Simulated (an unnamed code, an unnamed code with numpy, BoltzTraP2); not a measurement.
# Strain and the band edges of KCuBr2 (invented, CuAu-ordered zincblende type), part 2 of 2

Wanted: volume and shear deformation potentials of KCuBr2 (invented, CuAu-ordered zincblende type), with elastic constants from the same runs. The cell was relaxed beforehand at this level; its volume lies 12.2 % under that of the starting entry.

unnamed code; DFT PBEsol, scalar-relativistic, plane waves, PAW.

So far. Step 5 (Strained cell: uniform, -0.5 %): The pressure is 0.38 GPa.

## (8) Strained cell: along z, +0.5 % (continued)

From the run's Fermi level; bands 1 to 21 are filled. Levels at the listed points:

| k1 | k2 | k3 | band 19 (eV) | band 20 (eV) | band 21 (eV) | band 22 (eV) | band 23 (eV) | band 24 (eV) |
| --- | --- | --- | --- | --- | --- | --- | --- | --- |
| 0 | 0 | 0 | -0.6511 | -0.6511 | -0.6253 | 0.62 | 2.566 | 4.06 |
| -0.0807 | -0.0807 | 0 | -0.8034 | -0.7487 | -0.5779 | 0.9289 | 2.77 | 4.191 |
| -0.0807 | 0.0807 | 0 | -0.8034 | -0.7487 | -0.5779 | 0.9289 | 2.77 | 4.191 |

## (9) Strained cell: along z, -0.5 %

The opposite sign, so that central differences cancel the even orders.

The cell differs from the one that the last finished run ended in (c 6.831 → 6.763 Å).

Input file input.yaml:

```yaml
crystal:
  lattice:
    - [4.3243106057, 0.0, 0.0]
    - [0.0, 4.3243106057, 0.0]
    - [0.0, 0.0, 6.7630774534]
  atoms:
    - { symbol: K, position: [0.0, 0.0, 0.0] }
    - { symbol: Cu, position: [0.5, 0.5, 0.5] }
    - { symbol: Br, position: [0.0, 0.5, 0.3265512753] }
    - { symbol: Br, position: [0.5, 0.0, 0.6734487247] }
kpoints:
  mp_grid: { grid: [6, 6, 4] }
hamiltonian:
  xc: pbesol
scf:
  occupations: { method: gaussian, width: 0.01 }
  n_extra_bands: 7
output:
  forces: true
  stress: true
  eigenvalues: true
  eigenstates:
    kpoints:
      - [0.0, 0.0, 0.0]
      - [-0.080713745, -0.080713745, 0.0]
      - [-0.080713745, 0.080713745, 0.0]
  write_potential: true
  volumetric_format: npy
relax:
  adjacent_minimum: "off"
  f_tol: 0.002
  max_steps: 30
```

Launch:

```bash
$ dft run input.yaml --threads 2 --pin off --max-ram 5120MiB --backend cpu --events-out ev --progress --plain --runs-dir out
```

Numbers of over 12 decimals in the logs are rounded to 6 here.

Log:

```text
[...]
Crystal: 4 atoms, lattice volume = 126.467 Å³
Basis set: ecut = 420 eV, 2503 PW (Γ), exchange–correlation on 60×60×96 points (8 copies of the dense FFT grid, shifted against one another)
Bands: 28, of which v1, the nominal top of the filled ones, is band 21 counted from 1 (20 counted from 0)
Symmetry: 8 space group operations
[...]
k-point 29: bands = [... 17 lower, 2.8348, 2.8348, 3.2557, 3.4071, 8.2297, 8.2297, 8.3542, 9.6713, ... 3 higher]
--- Relaxed structure (2 steps of the walk, 2 accepted, 0 SCFs on fresh bases) ---
  F+E_penalty+E_count = -13581.18969853 eV   max|allowed force component| = 1.257e-3 eV/Å
  atoms:
    - { symbol: K, position: [0.0, 0.0, 0.0] }
    - { symbol: Cu, position: [0.5, 0.5, 0.5] }
    - { symbol: Br, position: [0.0, 0.5, 0.326551] }
    - { symbol: Br, position: [0.5, 0.0, 0.6734487247] }
[key lines of the parts left out:]
SCF converged after 4 iterations
Free energy (F): -13581.189699 eV
Fermi energy:    4.520984 eV
P = ⅓ Tr σ = 0.1405 GPa (1.405 kbar)
```

It took 9.4 s on 2 threads of Arm Neoverse V2, shared host; peak memory 0.41 GiB.

From the run's Fermi level; bands 1 to 21 are filled. Levels at the listed points:

| k1 | k2 | k3 | band 19 (eV) | band 20 (eV) | band 21 (eV) | band 22 (eV) | band 23 (eV) | band 24 (eV) |
| --- | --- | --- | --- | --- | --- | --- | --- | --- |
| 0 | 0 | 0 | -0.6731 | -0.6731 | -0.6387 | 0.6297 | 2.546 | 4.039 |
| -0.0807 | -0.0807 | 0 | -0.8282 | -0.7718 | -0.5884 | 0.9396 | 2.75 | 4.194 |
| -0.0807 | 0.0807 | 0 | -0.8282 | -0.7718 | -0.5884 | 0.9396 | 2.75 | 4.194 |

## (10) Deformation potentials

Levels of different cells share no zero. Differences between bands need none; single edges are taken against the potential at the nuclei and a deep semicore band.

This step: DFT PBEsol, scalar-relativistic, plane waves, PAW (unnamed code with numpy post-processing).

Numbers from this step:

```
modulus for uniform scaling (Voigt)     : 24.3 GPa
conduction volume potential             : -3.156 eV, from the deepest semicore band
valence volume potential                : -1.564 eV, from the deepest semicore band
longitudinal constants                  : 34.4, 34.4, 36.2 GPa, along x, y and z of the run's Cartesian frame, ions relaxed
effective acoustic potentials           : 3.49, 1.75 eV, electrons and holes, as the scattering model takes them: the volume part, with a shear part where a uniaxial potential or b and d were obtained; below cubic symmetry the r.m.s. over the strain directions that were run, each counted once
bulk modulus                            : 23 GPa
volume deformation potential of the gap : -1.593 eV, dE_gap/dlnV
pressure coefficient of the gap         : 60.1 meV/GPa
```

Central differences at +-0.005; hydro per unit volume strain; mean over a degenerate set; potential at the nuclei: smooth potential under a Gaussian of 0.2 Å, mean over atoms; neither reference gives absolute potentials. Deformation, by row:

| strain | band | point | kx (Å⁻¹) | ky (Å⁻¹) | kz (Å⁻¹) | dE/d(strain), from the electrostatic potential at the nuclei (eV) | the same from the deepest semicore band (eV) | lowest branch less the mean (eV) | highest branch less the mean (eV) |
| --- | --- | --- | --- | --- | --- | --- | --- | --- | --- |
| hydro | conduction | Γ | 0 | 0 | 0 | -1.943 | -3.156 | - | - |
| hydro | valence | Γ-M 0.16 | -0.117 | -0.117 | 0 | -0.35 | -1.564 | - | - |
| xx | conduction | Γ | 0 | 0 | 0 | -2.055 | -2.624 | - | - |
| xx | valence | Γ-M 0.16 | -0.117 | -0.117 | 0 | -0.65 | -1.22 | - | - |
| zz | conduction | Γ | 0 | 0 | 0 | -1.68 | -4.179 | - | - |
| zz | valence | Γ-M 0.16 | -0.117 | -0.117 | 0 | 0.34 | -2.158 | - | - |

One per cent more volume, by uniform scaling, moves the gap of 1.21 eV by -16 meV.

## (11) What came out

```yaml
modulus_for_uniform_scaling_voigt: 24.3 GPa
conduction_volume_potential: -3.156 eV, from the deepest semicore band
valence_volume_potential: -1.564 eV, from the deepest semicore band
longitudinal_constants: 34.4, 34.4, 36.2 GPa, along x, y and z of the run's Cartesian frame, ions relaxed
effective_acoustic_potentials: 3.49, 1.75 eV, electrons and holes, as the scattering model takes them: the volume part, with a shear part where a uniaxial potential or b and d were obtained; below cubic symmetry the r.m.s. over the strain directions that were run, each counted once
bulk_modulus: 23 GPa
volume_deformation_potential_of_the_gap: -1.593 eV, dE_gap/dlnV
pressure_coefficient_of_the_gap: 60.1 meV/GPa
```

In words: The gap changes by -1.59 eV per unit of uniform volume strain, and by 60 meV per GPa of hydrostatic pressure. Uniform shrinking of the cell opens the gap. Pressure strains the axes unevenly, so the pressure coefficient follows from the strain along each axis and is not the volume potential over the bulk modulus. Differences between bands need no reference. Shifts of a single edge depend on the reference, and neither one used here is absolute. Spin–orbit coupling is left out, which can shift and split bands of the heavier elements. The structure was built on a prototype and is not known to exist; its stability against other structures was not tested. Below cubic symmetry pressure strains the axes unequally, so the pressure coefficient is built from the potentials along the axes and differs from −a/B.

[Launcher and loader lines and one remark on files are left out of these logs.]

[Logs are printed without paths, hosts, clocks, repeated set-up lines and the standing remarks that a program may print on its own settings, such as how far it seeks lower states.]

[Hosts, paths, dates, database ids (printed as entryN), source tags and the programs' standing remarks are cut or masked in the printed files.]
